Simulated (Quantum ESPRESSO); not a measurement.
# Cu3TeF (invented, antiperovskite type): band edges, effective masses and transport, part 4 of 6

Wanted: the gap, valleys, effective masses and constant-relaxation-time transport of Cu3TeF (invented, antiperovskite type).

Quantum ESPRESSO 7.5; DFT PBEsol, scalar-relativistic, plane waves, GBRV ultrasoft pseudopotentials.

So far, gap on the ground-state mesh (eV): step 3 (relaxation) 1.90. The relaxed cell has a = 4.801 Å (conventional setting).

### Step 5. Band mesh and path

A mesh of 10×10×10 points at fixed density shows where the extrema lie and feeds the interpolation.

Contents of nscf.in:

```
 &control
  verbosity = 'high'
    calculation='nscf',
    prefix='x',
    outdir='./tmp',
    pseudo_dir='./pseudo',
 /
 &system
  nbnd = 46
    ibrav=0,
    nat=5,
    ntyp=3,
    ecutwfc=45.0,
    ecutrho=270.0,
    occupations='smearing',
    smearing='mv',
    degauss=0.02,
 /
 &electrons
  diago_full_acc = .true.
  diago_thr_init = 1.0d-9
    conv_thr=1.0d-12,
    mixing_beta=0.7,
    electron_maxstep=100,
 /
ATOMIC_SPECIES
 F      18.9984  F.upf
 Te    127.6000  Te.upf
 Cu     63.5460  Cu.upf
CELL_PARAMETERS angstrom
     4.801431268    0.000000000    0.000000000
     0.000000000    4.801431268    0.000000000
     0.000000000    0.000000000    4.801431268
ATOMIC_POSITIONS crystal
 F      0.000000000   0.000000000   0.000000000
 Te     0.500000000   0.500000000   0.500000000
 Cu     0.500000000   0.500000000   0.000000000
 Cu     0.500000000   0.000000000   0.500000000
 Cu     0.000000000   0.500000000   0.500000000
K_POINTS automatic
 10 10 10 0 0 0
```

Launch:

```bash
$ OMP_NUM_THREADS=1 mpirun -n 4 pw.x -nk 4 -in nscf.in > nscf.out
```

Output:

```text
[banner, memory and clock lines left out]
Program PWSCF v.7.5

     Atomic positions and unit cell read from directory:
     ./tmp/x.save/

     Message from routine setup:
     using ibrav=0 with symmetry is DISCOURAGED, use correct ibrav instead

     G-vector sticks info

     bravais-lattice index     =            0
     lattice parameter (alat)  =       9.0734  a.u.
     unit-cell volume          =     746.9796 (a.u.)^3
     number of atoms/cell      =            5
     number of atomic types    =            3
     number of electrons       =        70.00
     number of Kohn-Sham states=           46
     kinetic-energy cutoff     =      45.0000  Ry
     charge density cutoff     =     270.0000  Ry
     Exchange-correlation= SLA  PW   PSX  PSC
                           (   1   4  10   8   0   0   0)

     celldm(1)=   9.073390  celldm(2)=   0.000000  celldm(3)=   0.000000
     celldm(4)=   0.000000  celldm(5)=   0.000000  celldm(6)=   0.000000

     crystal axes: (cart. coord. in units of alat)
               a(1) = (   1.000000   0.000000   0.000000 )
               a(2) = (   0.000000   1.000000   0.000000 )
               a(3) = (   0.000000   0.000000   1.000000 )

     reciprocal axes: (cart. coord. in units 2 pi/alat)
               b(1) = (  1.000000  0.000000  0.000000 )
               b(2) = (  0.000000  1.000000  0.000000 )
               b(3) = (  0.000000  0.000000  1.000000 )

     PseudoPot. # 1 for F  read from file:
     ./pseudo/F.upf
     Pseudo is Ultrasoft, Zval =  7.0
     Using radial grid of  799 points,  4 beta functions with:
                l(1) =   0
                l(2) =   0
                l(3) =   1
                l(4) =   1
     Q(r) pseudized with  8 coefficients,  rinner =    0.950   0.950   0.950

     PseudoPot. # 2 for Te read from file:
     ./pseudo/Te.upf
     Pseudo is Ultrasoft + core correction, Zval =  6.0
     Using radial grid of  891 points,  5 beta functions with:
                l(1) =   0
                l(2) =   0
                l(3) =   1
                l(4) =   1
                l(5) =   2
     Q(r) pseudized with  6 coefficients,  rinner =    1.800   1.800   1.800
                                                       1.800   1.800

     PseudoPot. # 3 for Cu read from file:
     ./pseudo/Cu.upf
     Pseudo is Ultrasoft + core correction, Zval = 19.0
     Using radial grid of  867 points,  6 beta functions with:
                l(1) =   0
                l(2) =   0
                l(3) =   1
                l(4) =   1
                l(5) =   2
                l(6) =   2
     Q(r) pseudized with  8 coefficients,  rinner =    1.150   1.150   1.150
                                                       1.150   1.150

     atomic species   valence    mass     pseudopotential
     F                 7.00    18.99840     F ( 1.00)
     Te                6.00   127.60000     Te( 1.00)
     Cu               19.00    63.54600     Cu( 1.00)

     48 Sym. Ops., with inversion, found

   Cartesian axes

     site n.     atom                  positions (alat units)
         1        F      tau(   1) = (   0.0000000   0.0000000   0.0000000  )
         2        Te     tau(   2) = (   0.5000000   0.5000000   0.5000000  )
         3        Cu     tau(   3) = (   0.5000000   0.5000000   0.0000000  )
         4        Cu     tau(   4) = (   0.5000000   0.0000000   0.5000000  )
         5        Cu     tau(   5) = (   0.0000000   0.5000000   0.5000000  )

   Crystallographic axes

     site n.     atom                  positions (cryst. coord.)
         1        F      tau(   1) = (  0.0000000  0.0000000  0.0000000  )
         2        Te     tau(   2) = (  0.5000000  0.5000000  0.5000000  )
         3        Cu     tau(   3) = (  0.5000000  0.5000000  0.0000000  )
         4        Cu     tau(   4) = (  0.5000000  0.0000000  0.5000000  )
         5        Cu     tau(   5) = (  0.0000000  0.5000000  0.5000000  )

     number of k points=    56  Marzari-Vanderbilt smearing, width (Ry)=  0.0200
                       cart. coord. in units 2pi/alat
        k(    1) = (   0.0000000   0.0000000   0.0000000), wk =   0.0020000
        k(    2) = (   0.0000000   0.0000000   0.1000000), wk =   0.0120000
        k(    3) = (   0.0000000   0.0000000   0.2000000), wk =   0.0120000
        k(    4) = (   0.0000000   0.0000000   0.3000000), wk =   0.0120000
        k(    5) = (   0.0000000   0.0000000   0.4000000), wk =   0.0120000
        k(    6) = (   0.0000000   0.0000000  -0.5000000), wk =   0.0060000
        [...]

                       cryst. coord.
        k(    1) = (   0.0000000   0.0000000   0.0000000), wk =   0.0020000
        k(    2) = (   0.0000000   0.0000000   0.1000000), wk =   0.0120000
        k(    3) = (   0.0000000   0.0000000   0.2000000), wk =   0.0120000
        k(    4) = (   0.0000000   0.0000000   0.3000000), wk =   0.0120000
        k(    5) = (   0.0000000   0.0000000   0.4000000), wk =   0.0120000
        k(    6) = (   0.0000000   0.0000000  -0.5000000), wk =   0.0060000
        [...]

     Dense  grid:    56019 G-vectors     FFT dimensions: (  48,  48,  48)

     Smooth grid:    30551 G-vectors     FFT dimensions: (  40,  40,  40)

     Dynamical RAM for                 wfc:       2.67 MB

     Dynamical RAM for     wfc (w. buffer):       2.67 MB

     Dynamical RAM for           str. fact:       2.56 MB

     Dynamical RAM for           local pot:       0.00 MB

     Dynamical RAM for          nlocal pot:       4.36 MB

     Dynamical RAM for                qrad:       3.96 MB

     Dynamical RAM for          rho,v,vnew:       5.10 MB

     Dynamical RAM for           G-vectors:       3.44 MB

     Dynamical RAM for          h,s,v(r/c):       0.39 MB

     Dynamical RAM for          <psi|beta>:       0.05 MB

     Dynamical RAM for                 psi:       5.35 MB

     Dynamical RAM for                hpsi:       5.35 MB

     Dynamical RAM for                spsi:       5.35 MB

     Dynamical RAM for      wfcinit/wfcrot:       5.39 MB

     Dynamical RAM for           addusdens:      41.03 MB

     The potential is recalculated from file :
     ./tmp/x.save/charge-density

     Starting wfcs are   47 randomized atomic wfcs

     Band Structure Calculation
     Davidson diagonalization with overlap

     Computing kpt #:     1  of    14 on this pool

     Computing kpt #:     2  of    14 on this pool

     Computing kpt #:     3  of    14 on this pool

     Computing kpt #:     4  of    14 on this pool

     Computing kpt #:     5  of    14 on this pool

     Computing kpt #:     6  of    14 on this pool

     Computing kpt #:     7  of    14 on this pool

     Computing kpt #:     8  of    14 on this pool

     Computing kpt #:     9  of    14 on this pool

     Computing kpt #:    10  of    14 on this pool

     Computing kpt #:    11  of    14 on this pool

     Computing kpt #:    12  of    14 on this pool

     Computing kpt #:    13  of    14 on this pool

     Computing kpt #:    14  of    14 on this pool

     ethr =  1.00E-09,  avg # of iterations = 38.6

     End of band structure calculation

          k = 0.0000 0.0000 0.0000 (  3791 PWs)   bands (ev):

  -106.1259-106.1257-106.1257 -63.9124 -63.9124 -63.9124 -63.6165 -63.6165
   -63.6165 -63.6163 -63.6163 -63.6163 -14.0898  -7.8319   1.4886   1.4886
     1.4886   2.5789   2.5789   2.5789   2.7841   2.7841   2.8285   3.2214
     3.2214   3.4429   3.4429   3.4429   3.5513   3.5513   3.5513   3.7336
     4.2103   4.2103   4.2103   6.5698   6.5698   6.8245  12.4965  12.4965
    12.4965  12.8488  12.8488  12.8488  14.2369  14.2369

          k = 0.0000 0.0000 0.1000 (  3823 PWs)   bands (ev):

  -106.1259-106.1257-106.1257 -63.9125 -63.9125 -63.9124 -63.6165 -63.6165
   -63.6165 -63.6163 -63.6163 -63.6163 -14.0895  -7.8095   1.1248   1.4491
     1.4491   2.5813   2.6227   2.6227   2.7860   2.8325   2.9806   3.2212
     3.2354   3.4428   3.4648   3.4648   3.5443   3.5443   3.5490   3.7256
     4.2144   4.2213   4.2213   6.5872   6.6738   7.0691  12.1399  12.1399
    12.3436  12.5418  12.6675  12.6675  14.2619  14.9219

          k = 0.0000 0.0000 0.2000 (  3823 PWs)   bands (ev):

  -106.1259-106.1257-106.1257 -63.9125 -63.9125 -63.9123 -63.6165 -63.6165
   -63.6165 -63.6163 -63.6163 -63.6163 -14.0889  -7.7492   0.4728   1.3593
     1.3593   2.5879   2.7169   2.7169   2.7905   2.8363   3.1627   3.2754
     3.2797   3.4428   3.4987   3.4987   3.5431   3.5623   3.5623   3.7025
     4.2237   4.2465   4.2465   6.6358   6.7705   7.9309  11.3914  11.3914
    11.9285  12.0006  12.6235  12.6235  14.3318  16.1642

          k = 0.0000 0.0000 0.3000 (  3815 PWs)   bands (ev):

  -106.1258-106.1257-106.1257 -63.9125 -63.9125 -63.9121 -63.6165 -63.6165
   -63.6165 -63.6163 -63.6163 -63.6163 -14.0880  -7.6711  -0.1180   1.2667
     1.2667   2.5962   2.7956   2.8017   2.8017   2.8264   3.2100   3.3335
     3.3716   3.4429   3.4813   3.4813   3.5357   3.6660   3.6709   3.6709
     4.2326   4.2696   4.2696   6.7027   6.8610   9.1780  10.7551  10.7551
    11.3471  11.6930  12.6017  12.6017  14.4282  16.7036

     [... levels at further points cut ...]
          k =-0.5000-0.5000-0.5000 (  3840 PWs)   bands (ev):

  -106.1258-106.1258-106.1258 -63.9146 -63.9107 -63.9107 -63.6171 -63.6171
   -63.6171 -63.6157 -63.6157 -63.6157 -14.0834  -7.0088  -0.7352  -0.7352
    -0.7352   3.0139   3.0139   3.0139   3.1002   3.1002   3.1002   3.2812
     3.6215   3.6215   3.6215   3.6252   3.6252   3.7758   3.7758   3.7758
     4.3850   4.3850   4.3850   7.5226   7.5226   7.5226  12.4748  12.4748
    13.0726  13.0726  13.0726  13.5412  14.9330  17.1864

     the Fermi energy is     5.8398 ev
     (compare with:     5.8302 eV, computed in scf)

     XML data file, pseudopotentials, collected wavefunctions
```

It took 32 s on 4 MPI ranks of Arm Neoverse V1, shared host; peak memory 0.09 GiB; 2.2 min of CPU time.

Numbers from this step:

```
gap on the band mesh : 1.901 eV
```

(Part 4 of 6 ends here.)

[Launcher and loader lines and one remark on files are left out of these logs.]

[Logs are printed without paths, hosts, clocks, repeated set-up lines and the standing remarks that a program may print on its own settings, such as how far it seeks lower states.]

[Hosts, paths, dates, database ids (printed as entryN), source tags and the programs' standing remarks are cut or masked in the printed files.]
